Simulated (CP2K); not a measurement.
# NEXAFS of trimethylborane from linear-response TDDFT, part 2 of 2

Wanted: line positions and strengths at the B K edge of trimethylborane.

CP2K 2026.2; core excitations of trimethylborane by linear-response TDDFT with core-valence separation.

So far. Step 4 (GW2X correction, B K edge): Against PBEh(45%) in aug-cc-pVDZ, the leading line moves by +6.85 eV, to 191.31 eV. Step 5 (Another functional, B K edge): Against PBEh(45%) in aug-cc-pVDZ, the leading line moves by -3.67 eV, to 180.79 eV; the strength of B2's goes from 0.0800 to 0.0659. The next line of B2 over the strength cut lies 4.87 eV higher, against 5.69.

### Step 6. GW2X on another functional, B K edge

Level of this step: core excitations by linear-response TDDFT with core-valence separation, all-electron GAPW, PBE0, GW2X correction of the core level (CP2K).

Changed: functional from PBEh(45%) to PBE0 and GW2X switched on. The orbitals of the earlier run with this functional and basis are copied in, so most of the SCF is skipped.

run.inp

```
&GLOBAL
  PROJECT mol
  RUN_TYPE ENERGY
  PRINT_LEVEL LOW
  PREFERRED_DIAG_LIBRARY SCALAPACK
&END GLOBAL
&FORCE_EVAL
  &DFT
    BASIS_SET_FILE_NAME EMSL_BASIS_SETS
    POTENTIAL_FILE_NAME POTENTIAL
    AUTO_BASIS RI_XAS MEDIUM
    CHARGE 0
    &MGRID
      CUTOFF 300
      REL_CUTOFF 50
      NGRIDS 5
    &END MGRID
    &QS
      METHOD GAPW
    &END QS
    &POISSON
      PERIODIC NONE
      PSOLVER WAVELET
    &END POISSON
    &SCF
      SCF_GUESS RESTART
      EPS_SCF 1.0E-07
      MAX_SCF 60
    &END SCF
    &XC
      &XC_FUNCTIONAL
        &HYB_GGA_XC_PBEH
        &END HYB_GGA_XC_PBEH
      &END XC_FUNCTIONAL
      &HF
        FRACTION 0.25
        &MEMORY
          MAX_MEMORY 3600
        &END MEMORY
      &END HF
    &END XC
    &XAS_TDP
      &DONOR_STATES
        DEFINE_EXCITED BY_INDEX
        ATOM_LIST 2
        STATE_TYPES 1s
        N_SEARCH 4
        LOCALIZE
      &END DONOR_STATES
      TAMM_DANCOFF T
      N_EXCITED 30
      GRID B 150 200
      &KERNEL
        RI_REGION 3
        &XC_FUNCTIONAL
          &HYB_GGA_XC_PBEH
          &END HYB_GGA_XC_PBEH
        &END XC_FUNCTIONAL
        &EXACT_EXCHANGE
          FRACTION 0.25
        &END EXACT_EXCHANGE
      &END KERNEL
      &GW2X
      &END GW2X
    &END XAS_TDP
    &LOCALIZE
    &END LOCALIZE
  &END DFT
  &SUBSYS
    &CELL
      ABC 13 13 13
      PERIODIC NONE
    &END CELL
    &TOPOLOGY
      &CENTER_COORDINATES
      &END CENTER_COORDINATES
    &END TOPOLOGY
    &COORD
      C    -0.385700    1.509041    0.280939
      B    -0.039899   -0.000907   -0.003214
      C     1.472064   -0.446617    0.025866
      C    -1.150377   -1.068497   -0.312698
      H     0.137904    2.162018   -0.438827
      H     0.006314    1.814657    1.266349
      H    -1.455357    1.754812    0.247666
      H     2.059118    0.137956   -0.703257
      H     1.644645   -1.512450   -0.178044
      H     1.925923   -0.209161    1.003254
      H    -0.948140   -1.550044   -1.285720
      H    -1.083806   -1.896012    0.415926
      H    -2.182690   -0.694795   -0.318239
    &END COORD
    &KIND C
      BASIS_SET aug-cc-pVDZ
      POTENTIAL ALL
    &END KIND
    &KIND B
      BASIS_SET aug-cc-pVDZ
      POTENTIAL ALL
    &END KIND
    &KIND H
      BASIS_SET aug-cc-pVDZ
      POTENTIAL ALL
    &END KIND
  &END SUBSYS
&END FORCE_EVAL
```

The run is started by

```bash
$ OMP_NUM_THREADS=2 cp2k.psmp -i run.inp -o run.out
```

Numbers of over 12 decimals in the logs are rounded to 6 here.

The program printed:

```text
 [... SCF ...]
 Total energy:                                              -144.424181
 [...]
  # Start of calculations for donor state of type 1s for atom   2 of kind B
    The following localized MO(s) have been associated with the donor state(s)
    based on the overlap with the components of a minimal STO basis:
                                             Spin   MO index     overlap(sum)
                                                1          4          1.01842
[...]
3                        0.001737
      Final GW2X shift for this donor MO (eV):  12.649433
    Calculations done:
    First singlet XAS excitation energy (eV):                193.435894
    Ionization potentials for XPS (GW2X):                    196.988201
  !===========================================================================!
  !     End of TDDFPT driven X-rays absorption spectroscopy calculations      !
  !===========================================================================!
 ENERGY| Total FORCE_EVAL ( QS ) energy [hartree]           -143.541318
```

Run time: 22 s. Hardware: 2 threads of Arm Neoverse V1, shared host; peak memory 1.7 GiB.

The closing ENERGY line (-143.541 Ha) differs from the SCF total energy (-144.424 Ha); it is printed after the GW2X step and isn't used here.

Against PBEh(45%) in aug-cc-pVDZ, the leading line moves by +8.98 eV, to 193.44 eV. The next line of B2 over the strength cut lies 4.87 eV higher, against 5.69.

| atom | GW2X shift (eV) | core ionisation energy (eV) | leading line (eV) | term value (eV) |
| --- | --- | --- | --- | --- |
| B2 | 12.65 | 196.99 | 193.44 | 3.55 |

### Step 7. Another basis, B K edge

Changed: basis from aug-cc-pVDZ to pc-2.

run.inp

```
&GLOBAL
  PROJECT mol
  RUN_TYPE ENERGY
  PRINT_LEVEL LOW
  PREFERRED_DIAG_LIBRARY SCALAPACK
&END GLOBAL
&FORCE_EVAL
  &DFT
    BASIS_SET_FILE_NAME EMSL_BASIS_SETS
    POTENTIAL_FILE_NAME POTENTIAL
    AUTO_BASIS RI_XAS MEDIUM
    CHARGE 0
    &MGRID
      CUTOFF 300
      REL_CUTOFF 50
      NGRIDS 5
    &END MGRID
    &QS
      METHOD GAPW
    &END QS
    &POISSON
      PERIODIC NONE
      PSOLVER WAVELET
    &END POISSON
    &SCF
      SCF_GUESS ATOMIC
      EPS_SCF 1.0E-07
      MAX_SCF 60
    &END SCF
    &XC
      &XC_FUNCTIONAL
        &HYB_GGA_XC_PBEH
          _BETA 0.45
        &END HYB_GGA_XC_PBEH
      &END XC_FUNCTIONAL
      &HF
        FRACTION 0.45
        &MEMORY
          MAX_MEMORY 3600
        &END MEMORY
      &END HF
    &END XC
    &XAS_TDP
      &DONOR_STATES
        DEFINE_EXCITED BY_INDEX
        ATOM_LIST 2
        STATE_TYPES 1s
        N_SEARCH 4
        LOCALIZE
      &END DONOR_STATES
      TAMM_DANCOFF T
      N_EXCITED 30
      GRID B 150 200
      &KERNEL
        RI_REGION 3
        &XC_FUNCTIONAL
          &HYB_GGA_XC_PBEH
            _BETA 0.45
          &END HYB_GGA_XC_PBEH
        &END XC_FUNCTIONAL
        &EXACT_EXCHANGE
          FRACTION 0.45
        &END EXACT_EXCHANGE
      &END KERNEL
    &END XAS_TDP
    &LOCALIZE
    &END LOCALIZE
  &END DFT
  &SUBSYS
    &CELL
      ABC 13 13 13
      PERIODIC NONE
    &END CELL
    &TOPOLOGY
      &CENTER_COORDINATES
      &END CENTER_COORDINATES
    &END TOPOLOGY
    &COORD
      C    -0.385700    1.509041    0.280939
      B    -0.039899   -0.000907   -0.003214
      C     1.472064   -0.446617    0.025866
      C    -1.150377   -1.068497   -0.312698
      H     0.137904    2.162018   -0.438827
      H     0.006314    1.814657    1.266349
      H    -1.455357    1.754812    0.247666
      H     2.059118    0.137956   -0.703257
      H     1.644645   -1.512450   -0.178044
      H     1.925923   -0.209161    1.003254
      H    -0.948140   -1.550044   -1.285720
      H    -1.083806   -1.896012    0.415926
      H    -2.182690   -0.694795   -0.318239
    &END COORD
    &KIND C
      BASIS_SET pc-2
      POTENTIAL ALL
    &END KIND
    &KIND B
      BASIS_SET pc-2
      POTENTIAL ALL
    &END KIND
    &KIND H
      BASIS_SET pc-2
      POTENTIAL ALL
    &END KIND
  &END SUBSYS
&END FORCE_EVAL
```

The program printed:

```text
 [... SCF ...]
 Total energy:                                              -144.497937
 [...]
  # Start of calculations for donor state of type 1s for atom   2 of kind B
    The following localized MO(s) have been associated with the donor state(s)
    based on the overlap with the components of a minimal STO basis:
                                             Spin   MO index     overlap(sum)
                                                1          4          0.99823
    The next best overlap for spin 1 is 0.00000 for MO with index    1
    Mulliken population analysis retricted to the associated MO(s) yields:
                                                  Spin  MO index     charge
                                                     1         4      0.999
    Calculations done:
    First singlet XAS excitation energy (eV):                184.452248
  !===========================================================================!
  !     End of TDDFPT driven X-rays absorption spectroscopy calculations      !
  !===========================================================================!
 ENERGY| Total FORCE_EVAL ( QS ) energy [hartree]           -144.497937
```

It took 91 s on 2 threads; peak memory 2.8 GiB; 2.7 min of CPU time.

Against PBEh(45%) in aug-cc-pVDZ, the leading line moves by -0.01 eV, to 184.45 eV; the strength of B2's goes from 0.0800 to 0.0858. The next line of B2 over the strength cut lies 6.13 eV higher, against 5.69.

| atom | energy (eV) | states | strength, one atom |
| --- | --- | --- | --- |
| B2 (bonded to 3 C) | 184.45 | 1 | 0.0858 |
|  | 190.58 | 1 | 0.0066 |
|  | 190.90 | 1 | 0.0094 |
|  | 191.88 | 2 | 0.0070 |

### Step 8. The B K edge level by level

| level | exact exchange (%) | B2 (eV) |
| --- | --- | --- |
| PBE0 | 25 | 180.79 |
| PBEh(45%) | 45 | 184.46 |
| PBE0 + GW2X | 25 | 193.44 |
| PBEh(45%) + GW2X | 45 | 191.31 |

Leading lines.

### Step 9. Results

| Property | Result |
| --- | --- |
| B 1s ionisation energy, PBEh(45%) + GW2X | B2 197.21 eV |
| B K edge, leading lines, PBEh(45%) + GW2X | B2 191.31 eV |

In words: With GW2X the ionisation energy of B2 follows the functional less (196.99 and 197.21 eV) than the term value does (3.55 and 5.90 eV). At the B K edge the leading line of B2 moves from 180.8 eV (PBE0) to 184.5 eV (PBEh(45%)); with GW2X it lies at 193.4 eV (PBE0) and 191.3 eV (PBEh(45%)). Lines are vertical, at one geometry, with no vibrational structure. GW2X ionisation energies and lines can be off by 1 to 2 eV either way, and a good line position may hide errors that cancel. These values hold no scalar relativity. Rydberg lines, and the discretised continuum above threshold, depend on the basis and the box.

[Banner, clock and machine lines of the logs are left out without a mark of their own.]

[Logs are printed without paths, hosts, clocks, repeated set-up lines and the standing remarks that a program may print on its own settings, such as how far it seeks lower states.]

[Hosts, paths, dates, database ids (printed as entryN), source tags and the programs' standing remarks are cut or masked in the printed files.]
